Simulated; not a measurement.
# 1 ML Co on Os(0001), fcc site, 1 substrate layers: parallel and opposed starts

A self-consistent run ends on one state, which hangs on the start. Several orders of 1 ML Co on Os(0001), fcc site, 1 substrate layers are therefore started and their energies compared.

Method: PBE; plane-wave spin-polarised DFT, collinear, PAW, relaxation of atoms; PAW set soft_1.

### Step 1. The starting structure

The cell holds 2 atoms: 1 Os and 1 Co. Cell: a = 2.734 Å, b = 2.734 Å, c = 16.087 Å, α = 90.0°, β = 90.0°, γ = 120.0°. pseudomorphic film on a typed substrate lattice, hard-sphere layer spacings, unrelaxed, 14 A of vacuum. Vacuum lies along c.

Structure file:

```cif
data_structure
_symmetry_space_group_name_H-M 'P 1'
_symmetry_Int_Tables_number 1
_cell_length_a 2.7341
_cell_length_b 2.7341
_cell_length_c 16.0874
_cell_angle_alpha 90.000
_cell_angle_beta 90.000
_cell_angle_gamma 120.000
_cell_volume 104.15
loop_
_atom_site_label
_atom_site_type_symbol
_atom_site_fract_x
_atom_site_fract_y
_atom_site_fract_z
_atom_site_occupancy
Os1 Os 0.00000 0.00000 0.43512 1
Co2 Co 0.66667 0.33333 0.56488 1
```

### Step 2. A first, coarse relaxation

The atoms that the input leaves free are moved downhill until their forces fall under the threshold; the cell stays fixed.

Contents of input.yaml:

```yaml
crystal:
  lattice:
    - [2.7341, 0.0, 0.0]
    - [-1.36705, 2.3678, 0.0]
    - [0.0, 0.0, 16.087387]
  atoms:
    - { symbol: Os, position: [0.0, 0.0, 0.435124] }
    - { symbol: Co, position: [0.666667, 0.333333, 0.564876], spin: 2.0 }
magnetization:
  spin_polarized: true
kpoints:
  mp_grid: { grid: [12, 12, 1] }
hamiltonian:
  xc: pbe
  pseudopotentials: { kind: paw, paw: { folder: soft_1 } }
scf:
  occupations: { method: fermi_dirac, width: 0.1 }
  lower_state_search: "off"
relax:
  adjacent_minimum: "off"
  f_tol: 0.05
  max_steps: 40
```

The run is started by

```
$ dft run input.yaml --threads 4 --pin off --max-ram 8192MiB --backend cpu --events-out ev --progress --plain --runs-dir out
```

Numbers of over 12 decimals in the logs are rounded to 6 here.

The program printed:

```text
Warning: the atoms were moved onto the symmetric positions of the space group found under crystal.symmetry.tolerance 1.0e-5 (fractional; no operation is sought that the atoms, as they stand in a round, miss by more than twice it, and no atom is moved by as much as it), and the run uses the moved positions. Before a round's move an operation carried an atom to 1.37e-6 Å from where it should land, the largest such dist [...]
Engine: dft, x86_64-unknown-linux-gnu
Pseudopotentials: kind: paw
Pseudopotential: Os, paw, valence charge 16, recommended cutoff 420 eV (normal), soft_1/Os.paw
Pseudopotential: Co, paw, valence charge 17, recommended cutoff 420 eV (normal), soft_1/Co.paw
Functional definition: PBE
  parameter kappa = 0.804
  parameter beta = 0.066725
  exchange = pbe_x(kappa = kappa, mu = beta*pi^2/3)
  correlation = pbe_c(beta = beta)
Crystal: 2 atoms, lattice volume = 104.147 Å³
Basis set: ecut = 420 eV, 2051 PW (Γ), exchange–correlation on 40×40×216 points (8 copies of the dense FFT grid, shifted against one another)
Bands: 22, of which v1, the nominal top of the filled ones, is band 17 counted from 1 (16 counted from 0)
Symmetry: 6 space group operations
Space group: P3m1 (ITA 156), of the structure as read, at distance tolerance 4.7e-5 Å
Magnetic group: BNS 156.49 (UNI 1279), of the structure as read, at distance tolerance 4.7e-5 Å
k-points: 19 of 144 (time reversal used)
Non-local potential: Os, projectors of the file, l = 0: 3, l = 1: 2, l = 2: 2, l = 3: 1
Non-local potential: Co, projectors of the file, l = 0: 3, l = 1: 2, l = 2: 3, l = 3: 1
PAW form: soft (Blöchl's): semilocal exchange-correlation on the pseudo side does not see the compensation charge
PAW one-centre angular grid: Os, 590 points (default); XC on 64 Gauss nodes
PAW one-centre angular grid: Co, 590 points (default); XC on 64 Gauss nodes
Initial density: superposition of atomic densities (neutral atoms: chi_scale 0, normalization atom)
Starting moments: Σ|m| = 2 μB on 1 of 2 sites
Initial wavefunctions: pseudopotential atomic-orbital guess
Functional: x = pbe(κ = 0.804, μ = 0.219515), c = pbe(β = 0.066725)
SCF iter   1: F=—  HF=-16510.942914 eV  |F-HF|=—  |Δ(HF+E_count)|=         —  Δρ=1.01e-1 (↑2.98e-2 ↓1.01e-1)  dr2=2.93e1  dr2_m=1.49e0  M=1.010 μB ∫|m|=1.068 μB  β_m=0.30  ethr=3.10e-3  ⟨swp⟩=7.4  Hψ=4517  notcnv=0
preconditioner: auto → LDOS  [metal: Δε(μ)=0.056 eV  Ē_g=6.507 eV  σ=0.100 eV  W_gap=0.14  n_scr=10 (ndim 8)  ℏωp=15.0 eV  f_vac=0.623  D(μ)=2.90/eV (n_scr^D=10)]
spin=Collinear: LDOS preconditioning applied to the charge; magnetization (m = ρ↑ − ρ↓) channel mixes plain (no charge-response kernel on spin).
SCF iter   2: F=—  HF=-16510.281867 eV  |F-HF|=—  |Δ(HF+E_count)|=   6.61e-1  Δρ=7.40e-2 (↑2.84e-2 ↓7.40e-2)  dr2=2.18e1  dr2_m=5.98e-1  M=0.989 μB ∫|m|=1.078 μB  β_m=0.30  ethr=3.10e-3  ⟨swp⟩=3.1  Hψ=1620  notcnv=0
SCF iter   3: F=—  HF=-16509.696452 eV  |F-HF|=—  |Δ(HF+E_count)|=   5.85e-1  Δρ=1.61e-2 (↑1.61e-2 ↓1.46e-2)  dr2=4.24e0  dr2_m=9.49e-3  M=1.374 μB ∫|m|=1.464 μB  β_m=1.00  ethr=3.10e-3  ⟨swp⟩=3.9  Hψ=1607  notcnv=0
SCF iter   4: F=—  HF=-16509.611958 eV  |F-HF|=—  |Δ(HF+E_count)|=   8.45e-2  Δρ=1.73e-2 (↑1.73e-2 ↓4.86e-3)  dr2=6.05e-1  dr2_m=5.29e-2  M=1.483 μB ∫|m|=1.631 μB  β_m=1.00  ethr=3.10e-3  ⟨swp⟩=2.6  Hψ=1481  notcnv=0
SCF iter   5: F=—  HF=-16509.603726 eV  |F-HF|=—  |Δ(HF+E_count)|=   8.23e-3  Δρ=1.85e-2 (↑6.28e-3 ↓1.85e-2)  dr2=3.22e-1  dr2_m=1.24e-1  M=1.724 μB ∫|m|=1.882 μB  β_m=1.00  ethr=1.83e-3  ⟨swp⟩=2.1  Hψ=1055  notcnv=0
SCF iter   6: F=—  HF=-16509.584338 eV  |F-HF|=—  |Δ(HF+E_count)|=   1.94e-2  Δρ=2.39e-3 (↑1.78e-3 ↓2.39e-3)  dr2=1.40e-2  dr2_m=3.51e-4  M=1.732 μB ∫|m|=1.902 μB  β_m=1.00  ethr=9.75e-4  ⟨swp⟩=2.2  Hψ=1040  notcnv=0
[...]
SCF iter  12: F=—  HF=-16509.655857 eV  |F-HF|=—  |Δ(HF+E_count)|=   1.68e-3  Δρ=1.59e-3 (↑3.41e-4 ↓1.59e-3)  dr2=5.37e-3  dr2_m=6.64e-4  M=1.841 μB ∫|m|=2.040 μB  β_m=1.00  ethr=1.04e-6  ⟨swp⟩=2.1  Hψ=978  notcnv=0
SCF iter  13: F=—  HF=-16509.657642 eV  |F-HF|=—  |Δ(HF+E_count)|=   1.79e-3  Δρ=2.26e-3 (↑6.49e-4 ↓2.26e-3)  dr2=1.64e-2  dr2_m=8.11e-4  M=1.860 μB ∫|m|=2.062 μB  β_m=1.00  ethr=1.04e-6  ⟨swp⟩=1.5  Hψ=905  notcnv=0
SCF iter  14: F=—  HF=-16509.658654 eV  |F-HF|=—  |Δ(HF+E_count)|=   1.01e-3  Δρ=2.13e-3 (↑1.01e-3 ↓2.13e-3)  dr2=2.04e-2  dr2_m=3.68e-4  M=1.872 μB ∫|m|=2.076 μB  β_m=1.00  ethr=1.04e-6  ⟨swp⟩=2.0  Hψ=936  notcnv=0
SCF iter  15: F=—  HF=-16509.659494 eV  |F-HF|=—  |Δ(HF+E_count)|=   8.40e-4  Δρ=1.72e-3 (↑1.11e-3 ↓1.72e-3)  dr2=1.70e-2  dr2_m=1.14e-4  M=1.878 μB ∫|m|=2.085 μB  β_m=0.30  ethr=1.04e-6  ⟨swp⟩=1.7  Hψ=1057  notcnv=0
Mixer restart at iter 15: flushing history
spin-set hold released at iteration 15 (site moments contracting): the magnetisation degrees of freedom join the quasi-Newton model from the next iteration; the mixer history was flushed
SCF iter  16: F=—  HF=-16509.660413 eV  |F-HF|=—  |Δ(HF+E_count)|=   9.19e-4  Δρ=1.43e-3 (↑7.77e-4 ↓1.43e-3)  dr2=1.20e-2  dr2_m=1.41e-4  M=1.880 μB ∫|m|=2.088 μB  β_m=0.62  ethr=1.04e-6  ⟨swp⟩=2.0  Hψ=1449  notcnv=0
SCF iter  17: F=—  HF=-16509.661298 eV  |F-HF|=—  |Δ(HF+E_count)|=   8.85e-4  Δρ=1.02e-3 (↑5.06e-4 ↓1.02e-3)  dr2=2.13e-3  dr2_m=6.85e-5  M=1.888 μB ∫|m|=2.103 μB  β_m=0.55  ethr=1.04e-6  ⟨swp⟩=2.2  Hψ=1560  notcnv=0
SCF iter  18: F=—  HF=-16509.661102 eV  |F-HF|=—  |Δ(HF+E_count)|=   1.95e-4  Δρ=2.96e-4 (↑1.16e-4 ↓2.96e-4)  dr2=6.87e-5  dr2_m=1.94e-5  M=1.883 μB ∫|m|=2.099 μB  β_m=0.65  ethr=1.04e-6  ⟨swp⟩=2.0  Hψ=1476  notcnv=0
SCF iter  19: F=—  HF=-16509.661270 eV  |F-HF|=—  |Δ(HF+E_count)|=   1.68e-4  Δρ=1.49e-4 (↑1.49e-4 ↓6.32e-5)  dr2=1.12e-5  dr2_m=8.66e-6  M=1.881 μB ∫|m|=2.096 μB  β_m=0.78  ethr=1.89e-7  ⟨swp⟩=4.9  Hψ=2847  notcnv=0
SCF iter  20: F=-16509.661290 eV  HF=-16509.661299 eV  |F-HF|=9.07e-6  |Δ(HF+E_count)|=   2.95e-5  Δρ=5.75e-5 (↑3.43e-5 ↓5.75e-5)  dr2=1.34e-5  dr2_m=7.98e-7  M=1.879 μB ∫|m|=2.094 μB  ethr=3.39e-8  ⟨swp⟩=4.3  Hψ=2602  notcnv=0
SCF 1 converged in 20 iterations: F = -16509.661290 eV  dr2 = 1.34e-5
[...]
relax step   1: F+E_penalty+E_count = -16509.66129035 eV  Δ(F+E_penalty+E_count) = +0.000e0 eV  max|allowed force component| = 1.298e0 eV/Å  Δτ_max = 0.0000 Å  (20 SCF iters, dr2 threshold 6.25e-5 eV, accepted)
[...]
relax step   2: F+E_penalty+E_count = -16509.78865939 eV  Δ(F+E_penalty+E_count) = -1.274e-1 eV  max|allowed force component| = 1.109e-1 eV/Å  Δτ_max = 0.0952 Å  (8 SCF iters, dr2 threshold 1.00e-4 eV, accepted)
[...]
relax step   3: F+E_penalty+E_count = -16509.78931868 eV  Δ(F+E_penalty+E_count) = -6.593e-4 eV  max|allowed force component| = 1.805e-3 eV/Å  Δτ_max = 0.0057 Å  (8 SCF iters, accepted)
SCF converged after 8 iterations
Magnetization: 1.6895 μB (17.3448 up, 15.6552 down)
Absolute magnetization: 1.8435 μB (∫|ρ↑−ρ↓|, with the PAW one-centre terms)
Spin contamination: 0.1104 ħ² per cell (⟨S²⟩ above its minimum at these occupations)
Per-site moments (μB) at R_I (Å): [(0.127853, 1.021620), (1.569961, 1.021620)]
Free energy (F): -16509.789319 eV
Harris-Foulkes:  -16509.789319 eV  (|F-HF|=2.06e-8)
Internal energy: -16509.693523 eV  (E = F + TS)
E sigma→0 (E₀):  -16509.741421 eV
Entropy (-TS):   -0.095795 eV (-47.898 meV/atom)
Fermi energy:    1.793835 eV
--- Per-component energies (eV) ---
  E_band       = -972.331991
  E_kinetic    = 776.668259
  E_local      = -28611.627323  (includes V_loc(G=0)·N_el)
  E_nonlocal   = 633.954012
  E_hartree    = 13697.303235
  E_xc         = -321.427333
  E_vxc        = -358.561072  (∫ρ·V_xc dr)
  E_paw        = -10620.581283  (= ΣΔE_a)
  E_vpaw       = -807.389238  (= ΣTr[D̂ρ^β])
  E_aug_tail   = 0.000466  (compensation charges beyond the density's cutoff)
  E_ewald      = 7936.016444
  E_smearing   = -0.095795  (= −TS)
  E_closure    = -0.000000  (closes the sum)
  Σ components = -16509.789319   (vs F -16509.789319, Δ=0.00e0)
--- Forces (eV/Å), atoms counted from 1 ---
  atom   1  Os     0.00000000     0.00000000    -0.00180980
  atom   2  Co     0.00000000     0.00000000     0.00180096
  max |Σ_I F_I| component: 8.84e-6 eV/Å
--- Relaxed structure (3 steps of the walk, 3 accepted, 0 SCFs on fresh bases) ---
  F+E_penalty+E_count = -16509.78931868 eV   max|allowed force component| = 1.805e-3 eV/Å
  atoms:
    - { symbol: Os, position: [-1.8503725900345813e-17, -1.850369943056621e-17, 0.440686] }
    - { symbol: Co, position: [0.666667, 0.333333, 0.559314] }
```

It took 4.3 s on 4 threads of AMD EPYC 9B45 (Zen 5), shared host; peak memory 0.51 GiB.

Step by step:

```
step  energy less that of the first step (eV)  largest force component (eV/Å)
   1                                   0.0000                          1.2982
   2                                  -0.1274                          0.1109
   3                                  -0.1280                          0.0018
```

The run keeps the 6 symmetry operations that it works with, so distortions that break them were not tested.

The atoms that moved most (Å):

```
atom     dx     dy      dz  length
 Os1  0.000  0.000   0.089   0.089
 Co2  0.000  0.000  -0.089   0.089
```

Final coordinates:

```cif
data_structure
_symmetry_space_group_name_H-M 'P 1'
_symmetry_Int_Tables_number 1
_cell_length_a 2.7341
_cell_length_b 2.7341
_cell_length_c 16.0874
_cell_angle_alpha 90.000
_cell_angle_beta 90.000
_cell_angle_gamma 120.000
_cell_volume 104.15
loop_
_atom_site_label
_atom_site_type_symbol
_atom_site_fract_x
_atom_site_fract_y
_atom_site_fract_z
_atom_site_occupancy
Os1 Os 0.00000 0.00000 0.44069 1
Co2 Co 0.66667 0.33333 0.55931 1
```

The relaxation ends 64 meV an atom lower, with a largest force component of 0.0018 eV/Å.

### Step 3. Relaxing the structure

The relaxation goes on from the geometry reached so far.

input.yaml, the sections that differ from step 2:

```yaml
crystal:
  lattice:
    - [2.73409997, 0.0, 0.0]
    - [-1.36704998, 2.36780003, 0.0]
    - [0.0, 0.0, 16.087387]
  atoms:
    - { symbol: Os, position: [0.0, 0.0, 0.440686] }
    - { symbol: Co, position: [0.66666667, 0.33333333, 0.559314], spin: 2.0 }
kpoints:
  mp_grid: { grid: [18, 18, 1] }
relax:
  adjacent_minimum: "off"
  f_tol: 0.01
  max_steps: 60
# magnetization, hamiltonian, scf: as in step 2
```

The program printed:

```text
[...]
Crystal: 2 atoms, lattice volume = 104.147 Å³
Basis set: ecut = 420 eV, 2051 PW (Γ), exchange–correlation on 40×40×216 points (8 copies of the dense FFT grid, shifted against one another)
Bands: 22, of which v1, the nominal top of the filled ones, is band 17 counted from 1 (16 counted from 0)
Symmetry: 6 space group operations
[...]
k-points: 37 of 324 (time reversal used)
[...]
Starting moments: Σ|m| = 2 μB on 1 of 2 sites
[...]
SCF iter   1: F=—  HF=-16511.181790 eV  |F-HF|=—  |Δ(HF+E_count)|=         —  Δρ=9.66e-2 (↑2.58e-2 ↓9.66e-2)  dr2=2.47e1  dr2_m=1.51e0  M=1.061 μB ∫|m|=1.106 μB  β_m=0.30  ethr=3.10e-3  ⟨swp⟩=7.9  Hψ=9200  notcnv=0
[...]
SCF iter  14: F=-16509.785355 eV  HF=-16509.785356 eV  |F-HF|=1.85e-6  |Δ(HF+E_count)|=   3.80e-6  Δρ=2.35e-5 (↑2.03e-5 ↓2.35e-5)  dr2=2.17e-6  dr2_m=9.70e-8  M=1.634 μB ∫|m|=1.791 μB  ethr=7.58e-9  ⟨swp⟩=3.1  Hψ=5577  notcnv=0
SCF 1 converged in 14 iterations: F = -16509.785355 eV  dr2 = 2.17e-6
[...]
relax step   1: F+E_penalty+E_count = -16509.78535451 eV  Δ(F+E_penalty+E_count) = +0.000e0 eV  max|allowed force component| = 4.373e-3 eV/Å  Δτ_max = 0.0000 Å  (14 SCF iters, dr2 threshold 2.50e-6 eV, accepted)
[...]
SCF 2 converged in 6 iterations: F = -16509.785357 eV  dr2 = 3.94e-8
relax step   2: F+E_penalty+E_count = -16509.78535659 eV  Δ(F+E_penalty+E_count) = -2.080e-6 eV  max|allowed force component| = 4.287e-3 eV/Å  Δτ_max = 0.0000 Å  (6 SCF iters, accepted)
SCF converged after 6 iterations
Magnetization: 1.6352 μB (17.3176 up, 15.6824 down)
Absolute magnetization: 1.7938 μB (∫|ρ↑−ρ↓|, with the PAW one-centre terms)
[...]
Per-site moments (μB) at R_I (Å): [(0.096305, 1.021620), (1.553769, 1.021620)]
Free energy (F): -16509.785357 eV
[...]
Internal energy: -16509.687749 eV  (E = F + TS)
E sigma→0 (E₀):  -16509.736553 eV
Entropy (-TS):   -0.097608 eV (-48.804 meV/atom)
Fermi energy:    1.794542 eV
[...]
--- Forces (eV/Å), atoms counted from 1 ---
  atom   1  Os    -0.00000000    -0.00000000     0.00423873
  atom   2  Co     0.00000000     0.00000000    -0.00433533
  max |Σ_I F_I| component: 9.66e-5 eV/Å
--- Relaxed structure (2 steps of the walk, 2 accepted, 0 SCFs on fresh bases) ---
  F+E_penalty+E_count = -16509.78535659 eV   max|allowed force component| = 4.287e-3 eV/Å
  atoms:
[...]
- { symbol: Co, position: [0.666667, 0.333333, 0.559314] }
```

It took 3 s on 4 threads; peak memory 0.58 GiB.

Hardly anything moved in the relaxation; the energy changed by under 0.2 meV an atom.

### Step 4. Order 1, typed as ferro +

The first start has every moment pointing the same way.

Changes to input.yaml since step 3:

```diff
@@ -18,5 +18,6 @@
   lower_state_search: "off"
-relax:
-  adjacent_minimum: "off"
-  f_tol: 0.01
-  max_steps: 60
+checkpoint:
+  write: ground.run
+  compress: false
+  write_wavefunctions: false
+  write_every: 100000
```

The program printed:

```text
[...]
Crystal: 2 atoms, lattice volume = 104.147 Å³
Basis set: ecut = 420 eV, 2051 PW (Γ)
Bands: 22, of which v1, the nominal top of the filled ones, is band 17 counted from 1 (16 counted from 0)
Symmetry: 6 space group operations
[...]
k-points: 37 of 324 (time reversal used)
[...]
Starting moments: Σ|m| = 2 μB on 1 of 2 sites
[...]
SCF iter   1: F=—  HF=-16511.181796 eV  |F-HF|=—  |Δ(HF+E_count)|=         —  Δρ=9.66e-2 (↑2.58e-2 ↓9.66e-2)  dr2=2.47e1  dr2_m=1.51e0  M=1.061 μB ∫|m|=1.106 μB  β_m=0.30  ethr=3.10e-3  ⟨swp⟩=7.9  Hψ=9179  notcnv=0
[...]
SCF iter  16: F=-16509.785354 eV  HF=-16509.785354 eV  |F-HF|=9.31e-10  |Δ(HF+E_count)|=   5.32e-8  Δρ=3.46e-6 (↑3.27e-6 ↓3.46e-6)  dr2=1.83e-8  dr2_m=7.78e-9  M=1.635 μB ∫|m|=1.792 μB  ethr=3.03e-10  ⟨swp⟩=3.1  Hψ=3779  notcnv=0
SCF 1 converged in 16 iterations: F = -16509.785354 eV  dr2 = 1.83e-8
[...]
SCF converged after 16 iterations
Magnetization: 1.6351 μB (17.3175 up, 15.6825 down)
Absolute magnetization: 1.7936 μB (∫|ρ↑−ρ↓|, with the PAW one-centre terms)
[...]
Per-site moments (μB) at R_I (Å): [(0.096262, 1.021620), (1.553690, 1.021620)]
Free energy (F): -16509.785354 eV
[...]
Internal energy: -16509.687746 eV  (E = F + TS)
E sigma→0 (E₀):  -16509.736550 eV
Entropy (-TS):   -0.097608 eV (-48.804 meV/atom)
Fermi energy:    1.794553 eV
[...]
```

Run time: 2 s. Hardware: 4 threads; peak memory 0.55 GiB.

[end of part 1 of 2]

[Logs and program files are shortened in this print: banners, set-up blocks, solver, clock and traceback lines can be left out without a mark of their own.]

[Logs are printed without paths, hosts, clocks, repeated set-up lines and the standing remarks that a program may print on its own settings, such as how far it seeks lower states.]

[Hosts, paths, dates, database ids (printed as entryN), source tags and the programs' standing remarks are cut or masked in the printed files.]

[Where a cell is said to come from a database of computed structures, the database is the Materials Project.]
